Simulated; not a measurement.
# Band gap of PtSe2/PtSe2 (aligned bilayer) from density functionals to GW

What gap does each level of theory give for PtSe2/PtSe2 (aligned bilayer), and in what time?

Calculated with an electronic-structure code; density functionals, hybrids and G0W0, plane waves, PAW.

**1. Starting point**

The cell holds 6 atoms: 2 Pt and 4 Se. Cell: a = 3.740 Å, b = 3.740 Å, c = 40.900 Å, α = 90.0°, β = 90.0°, γ = 120.0°. It derives from Pt1Se2. Regions: layer 1 (PtSe2), 3 atoms (1 Pt and 2 Se); layer 2 (PtSe2), 3 atoms (1 Pt and 2 Se). Vacuum lies along c.

The structure was relaxed with PBE-D3(BJ) (ions only). At the settings of the band run the largest force is still 0.09 eV/Å. The runs that relaxed it are not among those shown. Spin-orbit coupling is left out unless a step names it. The Coulomb interaction is cut off across the vacuum.

The logs state that the PAW files were generated under PBE.

**2. PBE on the 6×6×1 mesh**

Levels along a band path and on the mesh show where this functional puts the band edges.

This step: DFT, PBE, plane waves, PAW; PAW set soft_1.

Input file input.yaml:

```yaml
crystal:
  lattice:
    - [3.74, 0.0, 0.0]
    - [-1.87, 3.2389350102, 0.0]
    - [0.0, 0.0, 40.9]
  atoms:
    - { symbol: Pt, position: [0.0, 0.0, 0.4240343687] }
    - { symbol: Se, position: [0.3333333333, 0.6666666667, 0.4558646416] }
    - { symbol: Se, position: [0.6666666667, 0.3333333333, 0.3920899919] }
    - { symbol: Pt, position: [0.0, 0.0, 0.5759656313] }
    - { symbol: Se, position: [0.6666666667, 0.3333333333, 0.6079100081] }
    - { symbol: Se, position: [0.3333333333, 0.6666666667, 0.5441353584] }
  periodic: [true, true, false]
kpoints:
  mp_grid: { grid: [6, 6, 1] }
  band_path:
    path:
      - [0, 0, 0]
      - [0.5, 0, 0]
      - [0.3333333333333, 0.3333333333333, 0]
      - [0, 0, 0]
    npoints: 10
hamiltonian:
  xc: pbe
  pseudopotentials: { kind: paw, paw: { folder: soft_1 } }
scf:
  occupations: { method: fermi_dirac, width: 0.02 }
  n_extra_bands: 6
output:
  eigenvalues: true
  forces: true
  stress: true
```

The run is started by

```console
dft run input.yaml --threads 32 --pin off --max-ram 82944MiB --backend cuda --events-out ev --progress --plain --runs-dir out --devices 1 --max-vram 78GiB
```

Numbers of over 12 decimals in the logs are rounded to 6 here.

What it wrote:

```text
scf.n_extra_bands = 6 over 50 filled bands (N_el = 100.0): the run solves 56 bands
GPUs: using 1 of 1 available (devices: 1).
Engine: dft, aarch64-unknown-linux-gnu
Pseudopotentials: kind: paw
Pseudopotential: Pt, paw, valence charge 18, recommended cutoff 420 eV (normal), soft_1/Pt.paw
Pseudopotential: Se, paw, valence charge 16, recommended cutoff 420 eV (normal), soft_1/Se.paw
Functional definition: PBE
  parameter kappa = 0.804
  parameter beta = 0.066725
  exchange = pbe_x(kappa = kappa, mu = beta*pi^2/3)
  correlation = pbe_c(beta = beta)
device memory: the entry about to start is reckoned to put 12.9 GiB on a device that reports 103.6 GiB free (of which the cap on the GPU budget leaves the run 78.0 GiB)
GPU FFT provider: cuFFT
GPU libraries: cuBLAS 13.8.1, cuFFT 12.4.0, cuSOLVER 12.3.2
GPU matrix products: emulated (plane waves: as basis.precision tells), large ones in fixed point in workspaces of 1.00 GiB
Crystal: 6 atoms, lattice volume = 495.447 Å³
Basis set: ecut = 420 eV, 9737 PW (Γ), exchange–correlation on 50×50×576 points (8 copies of the dense FFT grid, shifted against one another)
Bands: 56, of which v1, the nominal top of the filled ones, is band 50 counted from 1 (49 counted from 0)
Symmetry: 12 space group operations
Space group: P-6m2 (ITA 187), of the structure as read, at distance tolerance 7.9e-5 Å
k-points: 7 of 36 (time reversal used)
Non-local potential: Pt, projectors of the file, l = 0: 3, l = 1: 2, l = 2: 2, l = 3: 1
Non-local potential: Se, projectors of the file, l = 0: 2, l = 1: 2, l = 2: 3, l = 3: 1
PAW form: soft (Blöchl's): semilocal exchange-correlation on the pseudo side does not see the compensation charge
PAW one-centre angular grid: Pt, 590 points (default); XC on 64 Gauss nodes
PAW one-centre angular grid: Se, 590 points (default); XC on 64 Gauss nodes
Initial density: superposition of atomic densities (neutral atoms: chi_scale 0, normalization atom)
Initial wavefunctions: pseudopotential atomic-orbital guess
GPU buffer pool allocated for 180000 grid points (all kernels)
GPU transforms: local potential and band sums: pruned to the plane-wave sphere, on 25×25×288
Functional: x = pbe(κ = 0.804, μ = 0.219515), c = pbe(β = 0.066725)
SCF iter   1: F=—  HF=-46929.712381 eV  |F-HF|=—  |Δ(HF+E_count)|=         —  Δρ=4.05e-2  dr2=8.97e0  ethr=3.10e-3  ⟨swp⟩=11.4  Hψ=1968  notcnv=0
preconditioner: auto → Resta (q_TF=auto, 2.090 Å⁻¹)  ε∞=2.9  [insulator: Δε(μ)=1.480 eV  Ē_g=7.951 eV  σ=0.020 eV  W_gap=1.00  n_scr=92 (ndim 8)  ℏωp=11.1 eV  f_vac=0.703  D(μ)=0.00/eV (n_scr^D=0)  ε∞_Penn≈2.9  vacuum switching on, ρ_ref=4.6e-3 e/Å³]
SCF iter   2: F=—  HF=-46928.790446 eV  |F-HF|=—  |Δ(HF+E_count)|=   9.22e-1  Δρ=2.00e-2  dr2=3.71e0  ethr=3.10e-3  ⟨swp⟩=4.0  Hψ=1014  notcnv=0  defer=14
SCF iter   3: F=—  HF=-46928.137542 eV  |F-HF|=—  |Δ(HF+E_count)|=   6.53e-1  Δρ=9.01e-3  dr2=1.81e-1  ethr=3.10e-3  ⟨swp⟩=3.0  Hψ=701  notcnv=0  defer=11
SCF iter   4: F=—  HF=-46928.107087 eV  |F-HF|=—  |Δ(HF+E_count)|=   3.05e-2  Δρ=1.77e-3  dr2=1.09e-1  ethr=1.81e-4  ⟨swp⟩=3.9  Hψ=749  notcnv=0  defer=11
SCF iter   5: F=—  HF=-46928.099405 eV  |F-HF|=—  |Δ(HF+E_count)|=   7.68e-3  Δρ=8.44e-4  dr2=1.82e-2  ethr=1.09e-4  ⟨swp⟩=3.6  Hψ=611  notcnv=0  defer=11
SCF iter   6: F=—  HF=-46928.098491 eV  |F-HF|=—  |Δ(HF+E_count)|=   9.14e-4  Δρ=3.17e-4  dr2=5.52e-4  ethr=1.82e-5  ⟨swp⟩=3.1  Hψ=620  notcnv=0  defer=11
SCF iter   7: F=—  HF=-46928.098168 eV  |F-HF|=—  |Δ(HF+E_count)|=   3.22e-4  Δρ=1.08e-4  dr2=4.28e-4  ethr=5.52e-7  ⟨swp⟩=3.3  Hψ=713  notcnv=0  defer=11
SCF iter   8: F=—  HF=-46928.098388 eV  |F-HF|=—  |Δ(HF+E_count)|=   2.19e-4  Δρ=3.44e-5  dr2=2.35e-5  ethr=4.28e-7  ⟨swp⟩=2.6  Hψ=521  notcnv=0  defer=11
SCF iter   9: F=—  HF=-46928.098674 eV  |F-HF|=—  |Δ(HF+E_count)|=   2.86e-4  Δρ=1.08e-5  dr2=7.73e-7  ethr=2.35e-8  ⟨swp⟩=3.7  Hψ=854  notcnv=0  defer=11
SCF iter  10: F=-46928.098674 eV  HF=-46928.098674 eV  |F-HF|=1.14e-7  |Δ(HF+E_count)|=   3.12e-7  Δρ=1.62e-6  dr2=3.22e-8  ethr=1.00e-10  ⟨swp⟩=16.0  Hψ=2704  notcnv=0
SCF 1 converged in 10 iterations: F = -46928.098674 eV  dr2 = 3.22e-8
[...]
device memory: the entry about to start is reckoned to put 6.5 GiB on a device that reports 103.5 GiB free (of which the cap on the GPU budget leaves the run 78.0 GiB)
NSCF: frozen V_eff on 31 k-points, pencils in batches of 32, up to order 248
SCF converged after 10 iterations
Free energy (F): -46928.098674 eV
Harris-Foulkes:  -46928.098674 eV  (|F-HF|=1.14e-7)
Internal energy: -46928.098674 eV  (E = F + TS)
E sigma→0 (E₀):  -46928.098674 eV
Fermi energy:    -4.761121 eV
--- Per-component energies (eV) ---
  E_band       = -3696.494708
  E_kinetic    = 1632.380764
  E_local      = -496601.500509  (includes V_loc(G=0)·N_el)
  E_nonlocal   = -1008.916412
  E_hartree    = 247287.291211
  E_xc         = -804.080899
  E_vxc        = -902.918180  (∫ρ·V_xc dr)
  E_paw        = -27488.930866  (= ΣΔE_a)
  E_vpaw       = -1390.070585  (= ΣTr[D̂ρ^β])
  E_aug_tail   = 0.000757  (compensation charges beyond the density's cutoff)
  E_ewald      = 230055.657281
  E_smearing   = -0.000000  (= −TS)
  E_closure    = -0.000000  (closes the sum)
  Σ components = -46928.098674   (vs F -46928.098674, Δ=0.00e0)
--- Forces (eV/Å), atoms counted from 1 ---
  atom   1  Pt    -0.00000000    -0.00000000    -0.05342216
  atom   2  Se     0.00000000    -0.00000000    -0.02237788
  atom   3  Se     0.00000000     0.00000000    -0.08692791
  atom   4  Pt     0.00000000    -0.00000000     0.05342216
  atom   5  Se     0.00000000     0.00000000     0.08692791
  atom   6  Se    -0.00000000    -0.00000000     0.02237788
  max |Σ_I F_I| component: 6.94e-18 eV/Å
--- 2D stress c σ (N/m, compression-positive) ---
        1.254210       0.000000       0.000000
        0.000000       1.254210       0.000000
        0.000000       0.000000       0.000000
  P = ½ c Tr σ = 1.2542 N/m
--- Band table (eV; the first three rows and the last of 7) ---
  k-point 0: bands = [... 46 lower, -5.7830, -5.7701, -5.7187, -5.7187, -2.8180, -2.8180, -2.7157, -2.7157, ... 2 higher]
  k-point 1: bands = [... 46 lower, -5.8940, -5.8520, -5.7922, -5.3497, -4.1611, -3.9456, -3.1320, -3.0264, ... 2 higher]
  k-point 2: bands = [... 46 lower, -6.6111, -6.5638, -6.4829, -6.0260, -4.1540, -3.6324, -3.1851, -3.0605, ... 2 higher]
  k-point 6: bands = [... 46 lower, -6.8871, -6.7050, -6.6707, -6.4830, -4.0902, -4.0849, -3.7606, -3.7023, ... 2 higher]
```

It took 2.5 s on 1 × NVIDIA GB200 (shared by 2 runs) with 32 threads of Arm Neoverse V2, shared host; peak memory 1.1 GiB.

This step gave:

```
filled bands                    : 50
gap                             : 0.8237 eV
valence top at                  : k = (0.100, 0.100, 0.000)
conduction bottom at            : k = (0.250, 0.000, 0.000)
least direct gap                : 1.001 eV
cell height                     : 40.9 Å
thickness between outer atoms   : 8.827 Å
ionisation potential (top face) : 5.325 eV
electron affinity (top face)    : 4.501 eV
```

Over mesh and path the gap is 0.824 eV, from k = (0.100, 0.100, 0.000) to k = (0.250, 0.000, 0.000). The least direct gap found is 1.001 eV, at k = (0.200, 0.000, 0.000). On the 6×6×1 mesh alone the same run gives 1.189 eV, so that mesh misses an edge of PBE: 1.189 − 0.824 = +0.365 eV.

**3. PBE+SOC on the 6×6×1 mesh**

This run has two-component orbitals with spin-orbit coupling.

This step: DFT, PBE with spin-orbit coupling, plane waves, PAW; PAW set soft_1.

input.yaml, the sections that differ from step 2:

```yaml
kpoints:
  mp_grid: { grid: [6, 6, 1] }
  band_path:
    path:
      - [0.0, 0.0, 0.0]
      - [0.5, 0.0, 0.0]
      - [0.3333333333, 0.3333333333, 0.0]
      - [0.1, 0.1, 0.0]
      - [0.25, 0.0, 0.0]
      - [0.2, 0.0, 0.0]
    npoints: 1
hamiltonian:
  xc: pbe
  pseudopotentials: { kind: paw_fr, paw: { folder: soft_1 } }
scf:
  occupations: { method: fermi_dirac, width: 0.02 }
  n_extra_bands: 12
magnetization:
  noncollinear: true
  spin_orbit: true
# crystal, output: as in step 2
```

What it wrote:

```text
[...]
GPUs: using 1 of 1 available (devices: 1).
[...]
non-collinear run that drives no moment, with spin-orbit: no starting moment large enough to seed its density (crystal.atoms[].spin), no starting occupations that ask for one, no magnetisation constraint and no magnetic field, so the semilocal B_xc is pinned to zero
[...]
Crystal: 6 atoms, lattice volume = 495.447 Å³
Basis set: ecut = 420 eV, 9737 PW (Γ), exchange–correlation on 50×50×576 points (8 copies of the dense FFT grid, shifted against one another)
Bands: 112, of which v1, the nominal top of the filled ones, is band 100 counted from 1 (99 counted from 0)
Symmetry: 12 space group operations + 12 with time reversal
[...]
k-points: 7 of 36 (time reversal used)
Projection manifold: j_resolved (fully-relativistic pseudo-atomic orbitals)
[...]
SCF iter   1: F=—  HF=-46999.938314 eV  |F-HF|=—  |Δ(HF+E_count)|=         —  Δρ=4.21e-2  dr2=1.03e1  dr2_m=0.00e0 (ungated)  ethr=3.10e-3  |M|=0.00e0 ∫|m|=0.00e0 μB  |m|>n=0.0e0 m-floor=0.0e0 τ_xc=0.0e0  β_m=0.30  ⟨swp⟩=15.0  Hψ=5236  notcnv=0
[...]
spin=Noncollinear: Resta preconditioning applied to the charge; magnetization (m_x, m_y, m_z) channels mix plain (no charge-response kernel on spin).
SCF iter   2: F=—  HF=-46998.158104 eV  |F-HF|=—  |Δ(HF+E_count)|=    1.78e0  Δρ=1.49e-2  dr2=5.10e-1  dr2_m=0.00e0 (ungated)  ethr=3.10e-3  |M|=0.00e0 ∫|m|=0.00e0 μB  |m|>n=0.0e0 m-floor=0.0e0 τ_xc=0.0e0  β_m=0.31  ⟨swp⟩=3.4  Hψ=1867  notcnv=0  defer=28
[...]
SCF iter   6: F=—  HF=-46998.074563 eV  |F-HF|=—  |Δ(HF+E_count)|=   1.06e-4  Δρ=2.73e-4  dr2=9.21e-4  dr2_m=0.00e0 (ungated)  ethr=1.55e-5  |M|=0.00e0 ∫|m|=0.00e0 μB  |m|>n=0.0e0 m-floor=0.0e0 τ_xc=0.0e0  β_m=0.62  ⟨swp⟩=2.6  Hψ=1111  notcnv=0  defer=28
[...]
SCF 1 converged in 11 iterations: F = -46998.073589 eV  dr2 = 4.88e-8
[...]
SCF converged after 11 iterations
[...]
--- Band table (eV; the first three rows and the last of 7) ---
[...]
```

It took 3.3 s on 1 × NVIDIA GB200 (shared by 2 runs) with 32 threads; peak memory 1.5 GiB; 14 s of CPU time.

This step gave:

| Item | Value |
| --- | --- |
| gap | 0.7704 eV |
| valence top at | k = (0.100, 0.100, 0.000) |
| conduction bottom at | k = (0.250, 0.000, 0.000) |
| least direct gap | 0.9690 eV |
| cell height | 40.9 Å |
| thickness between outer atoms | 8.827 Å |
| ionisation potential (top face) | 5.245 eV |
| electron affinity (top face) | 4.475 eV |

Over mesh and listed points the gap is 0.770 eV, from k = (0.100, 0.100, 0.000) to k = (0.250, 0.000, 0.000). The least direct gap found is 0.969 eV, at k = (0.200, 0.000, 0.000). On the 6×6×1 mesh alone the same run gives 1.153 eV, so that mesh misses an edge of PBE+SOC: 1.153 − 0.770 = +0.383 eV. PBE+SOC against PBE: 0.770 − 0.824 = −0.054 eV, with the same mesh, set of files (read in its fully relativistic form for the spin-orbit run) and cutoff, and both edges at the same k points. The spin-orbit run sees mesh and listed points alone, so its gap is an upper bound: the coupling can move an edge off these points, the more so as this crystal has no centre of inversion, and the change over the zone, its sign included where it is small, is not known.

(Part 1 of 2 ends here.)

[Paths, hosts, dates, memory and timing lines, banners, echoed tables and standing remarks are left out of the program output.]

[Logs are printed without paths, hosts, clocks, repeated set-up lines and the standing remarks that a program may print on its own settings, such as how far it seeks lower states.]

[Runs of the session that timed out or met a known fault of the program may be left out.]

[Cells called generated may have been cut or substituted from an entry of the Crystallography Open Database or the Materials Project.]

[Hosts, paths, dates, database ids (printed as entryN), source tags and the programs' standing remarks are cut or masked in the printed files.]
